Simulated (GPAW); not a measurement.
# Au/1 ML Co on Au(001), 2 substrate layers: one coupling from two orders, and a test

Aim: get Heisenberg couplings of Au/1 ML Co on Au(001), 2 substrate layers from the energies of collinear orders, with pencil and paper, and test them on an order left out of the fit.

Main program and level: GPAW 26.7.0; revPBE; plane waves with GPAW's PAW setups, scalar-relativistic.

## Step 1: Starting point

The cell holds 4 atoms: 3 Au and 1 Co. Its edges and angles: a = 2.878 Å, b = 2.878 Å, c = 19.550 Å, α = 90.0°, β = 90.0°, γ = 90.0°. pseudomorphic film on the substrate's lattice, hard-sphere layer spacings, unrelaxed, 14 A of vacuum. Vacuum lies along c.

Structure file:

```cif
data_structure
_symmetry_space_group_name_H-M 'P 1'
_symmetry_Int_Tables_number 1
_cell_length_a 2.8779
_cell_length_b 2.8779
_cell_length_c 19.5503
_cell_angle_alpha 90.000
_cell_angle_beta 90.000
_cell_angle_gamma 90.000
_cell_volume 161.92
loop_
_atom_site_label
_atom_site_type_symbol
_atom_site_fract_x
_atom_site_fract_y
_atom_site_fract_z
_atom_site_occupancy
Au1 Au 0.00000 0.00000 0.35805 1
Au2 Au 0.50000 0.50000 0.46214 1
Co3 Co 0.00000 0.00000 0.55205 1
Au4 Au 0.50000 0.50000 0.64195 1
```

## Step 2: The parallel order

All energies count from this run.

order1.py

```python
import json
import numpy as np
from ase import Atoms
from ase.parallel import paropen, parprint
from gpaw import GPAW

atoms = Atoms(['Au', 'Au', 'Co', 'Au'],
    cell=[[2.877925, 0.0, 0.0],
         [0.0, 2.877925, 0.0],
         [0.0, 0.0, 19.550277]],
    scaled_positions=[[0.0, 0.0, 0.358051],
         [0.5, 0.5, 0.462142],
         [0.0, 0.0, 0.552045],
         [0.5, 0.5, 0.641949]],
    pbc=True,
    magmoms=[0.0, 0.0, 2.0, 0.0])
atoms.calc = GPAW(mode={'name': 'pw', 'ecut': 550},
    xc='revPBE',
    kpts={'size': (10, 10, 1), 'gamma': True},
    occupations={'name': 'fermi-dirac', 'width': 0.1},
    convergence={'density': 1e-05, 'energy': 1e-05},
    maxiter=200,
    symmetry={'tolerance': 1e-4},
    txt='order1.txt')
e = atoms.get_potential_energy(force_consistent=True)
res = {'free_energy': e, 'energy_sigma0': atoms.get_potential_energy(), 'fermi_energy': atoms.calc.get_fermi_level()}
res['moments'] = atoms.get_magnetic_moments().tolist()
res['total'] = atoms.get_magnetic_moment()
parprint('site moments (muB):', np.round(res['moments'], 3))
parprint(f"total moment: {res['total']:.3f} muB")
parprint(f'free energy: {e:.6f} eV')
atoms.calc.write('order1.gpw')
with paropen('results.json', 'w') as f:
    json.dump(res, f)
```

Started as:

```sh
$ OMP_NUM_THREADS=1 mpirun -n 2 gpaw python order1.py > order1.log
```

The log of the run:

```text
site moments (muB): [-0.008  0.038  1.876  0.038]
total moment: 1.953 muB
free energy: -14.731726 eV

--- order1.txt ---
Input parameters:
  mode=PW(ecut=550),
  convergence={'density': 1e-05, 'energy': 1e-05},
  kpts=MonkhorstPack(size=(10, 10, 1), gamma=True),
  maxiter=200,
  occupations=Occupations(name='fermi-dirac', width=0.1),
  symmetry=Symmetry(tolerance=0.0001),
  xc=XC(name='revPBE')

[...]
|         17 |        -1.446 |     1.000 |        -0.995 |     1.000 |
[...]
|         26 |         5.824 |     0.000 |         5.852 |     0.000 |
|         27 |         7.409 |     0.000 |         7.425 |     0.000 |
|         28 |         8.730 |     0.000 |         8.765 |     0.000 |
|        ... |               |           |               |           |
|         30 |        11.890 |     0.000 |        12.031 |     0.000 |

No gap
No difference between direct/indirect transitions

[key lines of the parts left out:]
Free energy:     -14.731726
Converged in 21 steps
dipole moment: (-17.494699, -17.494699, 0.017457)  # |e|*Ang
Fermi level: 1.022
```

It took 89 s on 2 MPI ranks of Arm Neoverse V1, shared host; peak memory 0.57 GiB.

Spin moment in the augmentation sphere by atom:

```tsv
atom	spin moment in the augmentation sphere (μB)
Au1	-0.01
Au2	0.04
Co3	1.88
Au4	0.04
```

Read from the output:

- magnetization: 1.953 μB
- final state: ferromagnetic

After 21 cycles the largest moment stands at 1.88 μB.

## Step 3: The orders used for the fit

The other orders were run with the same settings, on meshes that hold the same points. Free energies (smearing 0.1 eV, its entropy term included) are divided by the number of Co atoms; q is in fractions of the reciprocal vectors of the first run's cell.

```tsv
order	atoms	mesh	free energy (eV)	eV per Co	largest moment (μB)
F +	4	10×10×1	-14.7317	-14.7317	1.88
AF q=(1/2,1/2,0) +-	8	5×10×1	-29.0706	-14.5353	1.81
```

## Step 4: Counting neighbours

With E = −Σ J e_i·e_j over ordered pairs of unit vectors, turning a neighbour from parallel to opposed costs 2J a Co atom. So an order lies 2 Σ n J over the parallel one, n being the opposed neighbours in each shell.

```tsv
shell	distance (Å)	neighbours	opposed in AF q=(1/2,1/2,0) +-	opposed in AF q=(0,1/2,0) +-
J1	2.88	4	4	2
J2	4.07	4	0	4
```

Only J1 is kept.

## Step 5: Solving

```
2 × 4 × J1 = +196.41 meV    (AF q=(1/2,1/2,0) +-)
J1 = +24.55 meV
```

## Step 6: The test

The couplings now give the orders that were left out:

```
2 × 2 × (+24.55) = +98.20 meV    (AF q=(0,1/2,0) +-)
```

The runs themselves:

```tsv
order	atoms	mesh	free energy (eV)	eV per Co	largest moment (μB)	over the parallel order (meV)	foretold (meV)
AF q=(0,1/2,0) +-	8	10×5×1	-29.3310	-14.6655	1.86	+66.24	+98.20
```

## Step 7: One more shell

The miss asks for the next shell, which takes one more order into the fit and leaves none for a test.

```
2 × 4 × J1 = +196.41 meV    (AF q=(1/2,1/2,0) +-)
2 × 2 × J1 + 2 × 4 × J2 = +66.24 meV    (AF q=(0,1/2,0) +-)
J1 = +24.55 meV
J2 = -4.00 meV
```

## Step 8: What came out

* J1 (Co–Co at 2.88 Å): 24.6 meV
* largest miss on the orders left out: 32 meV
* J1 with 2 shells: 24.6 meV
* J2 with 2 shells: -4 meV

The model misses the order left out by 32 meV, 16 % of the span of the orders, so it fails: these couplings alone don't describe the crystal. With the next shell added the couplings are J1 = +24.55 and J2 = -4.00 meV, untested. The first dropped shell that the test feels is J2 at 4.07 Å. The site moments spread by 3.7 % over the orders. In a metal couplings reach far, and the mesh was not tested. The couplings are effective ones: further shells with opposed neighbours are folded into them or show in the miss. No mean-field temperature is given: it needs a model that holds, an unfrustrated order and couplings in all three dimensions.

[Logs and program files are shortened in this print: banners, set-up blocks, solver, clock and traceback lines can be left out without a mark of their own.]

[Logs are printed without paths, hosts, clocks, repeated set-up lines and the standing remarks that a program may print on its own settings, such as how far it seeks lower states.]

[Hosts, paths, dates, database ids (printed as entryN), source tags and the programs' standing remarks are cut or masked in the printed files.]

[Where a cell is said to come from a database of computed structures, the database is the Materials Project.]
